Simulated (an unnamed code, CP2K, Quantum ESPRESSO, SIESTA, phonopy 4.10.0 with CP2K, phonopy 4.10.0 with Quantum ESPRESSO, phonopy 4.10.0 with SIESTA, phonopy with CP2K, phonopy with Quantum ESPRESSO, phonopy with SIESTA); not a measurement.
**PbO2 (P-6m2): zone-centre modes from displaced atoms**

Aim: the zone-centre modes of PbO2 (P-6m2) from the forces on displaced atoms, in more than one program.

Calculated with Quantum ESPRESSO 7.5; DFT LDA, scalar-relativistic, plane waves, PseudoDojo norm-conserving pseudopotentials (first level).

## (1) The starting structure

The cell holds 3 atoms: 1 Pb and 2 O. Its edges and angles: a = 3.470 Å, b = 3.470 Å, c = 20.000 Å, α = 90.0°, β = 90.0°, γ = 120.0°. Vacuum lies along c.

## (2) A first look

A cheap run with smearing and empty bands tells whether the crystal has a gap, which sets the smearing width and the k meshes later on.

This step: DFT LDA, scalar-relativistic, plane waves, PAW; PAW set soft_1 (unnamed code).

File input.yaml:

```yaml
crystal:
  lattice:
    - [3.47, 0.0, 0.0]
    - [-1.735, 3.00511, 0.0]
    - [0.0, 0.0, 20.0]
  atoms:
    - { symbol: Pb, position: [0.333333, 0.666667, 0.5] }
    - { symbol: O, position: [0.666667, 0.333333, 0.56125] }
    - { symbol: O, position: [0.666667, 0.333333, 0.43875] }
kpoints:
  mp_grid: { grid: [6, 6, 1] }
hamiltonian:
  xc: lda
  pseudopotentials: { kind: paw, paw: { folder: soft_1 }, xc_functional: pbe }
scf:
  occupations: { method: gaussian, width: 0.1 }
output:
  forces: true
  stress: true
  eigenvalues: true
```

Launch:

```sh
> dft run input.yaml --threads 2 --pin off --max-ram 5120MiB --backend cpu --events-out ev --progress --plain --runs-dir out
```

The runs that follow: the level's own cell, Quantum ESPRESSO LDA; displaced cells, Quantum ESPRESSO LDA (own cell); force constants by phonopy, Quantum ESPRESSO LDA (own cell); atoms to rest in the given cell, CP2K LDA DZVP-MOLOPT-SR-GTH; forces on displaced atoms, CP2K LDA DZVP-MOLOPT-SR-GTH; force constants by phonopy, CP2K LDA DZVP-MOLOPT-SR-GTH; side by side: Quantum ESPRESSO LDA PseudoDojo 72 (own cell) and CP2K LDA DZVP-MOLOPT-SR-GTH 1200; relaxing the cell, SIESTA LDA TZP; displaced cells, SIESTA LDA TZP (own cell); from forces to phonons, SIESTA LDA TZP (own cell); side by side: Quantum ESPRESSO LDA PseudoDojo 72 (own cell) and SIESTA LDA TZP (own cell); the ladder. Settings of the main run: X LDA, P PseudoDojo norm-conserving, cutoff 72 Ry, smearing width 0.00735 Ry, 15×15×1 k-mesh, own relaxed cell on, 1×1×1 supercell, displacement 0.02 Å, n displaced cells 3.

Q: Predict the highest and lowest optical mode, Quantum ESPRESSO LDA PseudoDojo 72 (own cell); and highest optical zone-centre mode (first level).

With Quantum ESPRESSO LDA the optical modes of PbO2 at the zone centre run from 45 to 550 cm⁻¹, so it is stable at Γ. In the first level's cell, CP2K LDA DZVP-MOLOPT-SR-GTH 1200 misses Quantum ESPRESSO LDA PseudoDojo 72 by 17 % of its highest frequency (root mean square). Each in its own relaxed cell, SIESTA LDA TZP misses Quantum ESPRESSO LDA PseudoDojo 72 by 4.7 % of its highest frequency (root mean square).

- highest and lowest optical mode, Quantum ESPRESSO LDA PseudoDojo 72 (own cell): 550 and 45 cm⁻¹
- highest and lowest optical mode, CP2K LDA DZVP-MOLOPT-SR-GTH 1200: 563 and -117 cm⁻¹
- highest and lowest optical mode, SIESTA LDA TZP (own cell): 542 and 89 cm⁻¹
- highest optical zone-centre mode (no LO-TO term) (first level): 550.4 cm⁻¹

CP2K LDA DZVP-MOLOPT-SR-GTH 1200 and SIESTA LDA TZP (own cell) stand 22 % apart by the same measure. Imaginary modes count as negative numbers here; near zero a small change of the force constants moves a frequency far, so these shares overstate differences in soft modes and another measure could rank the levels otherwise. Where modes are paired by rank, a crossing of modes can hide larger changes than these shares show. Only CP2K LDA DZVP-MOLOPT-SR-GTH 1200 has imaginary modes at the zone centre. These are harmonic frequencies at zero temperature: anharmonic shifts and linewidths and thermal expansion are left out. Spin-orbit coupling is left out, which can matter for the heavy elements here. The sheet is repeated along c with vacuum between and no cut of the Coulomb interaction. The functional closes or nearly closes the gap here, so the crystal was run with smearing as for a metal, whatever it is in nature. The unnamed code's run uses PAW files made for PBE under another functional. The sheet was typed on a prototype. The electrons are smeared by 0.0999611 and 0.1 eV in the forces, which acts like an electron temperature; in a metal or semimetal, modes can move by several per cent with it and with the k mesh.

Wall times in the study that this comes from, which may hold more runs than are used here (LDA, PbO2, 3 atoms), all on 2 threads of Arm Neoverse V1, shared host:

| program | run | k-mesh | cutoff | basis | supercell | wall time |
| --- | --- | --- | --- | --- | --- | --- |
| unnamed code | SCF | 6×6×1 | 420 eV | – | – | 1.7 s |

[Host names and launcher messages were left out of these logs when they were recorded.]

[Logs are printed without paths, hosts, clocks, repeated set-up lines and the standing remarks that a program may print on its own settings, such as how far it seeks lower states.]

[Hosts, paths, dates, database ids (printed as entryN), source tags and the programs' standing remarks are cut or masked in the printed files.]
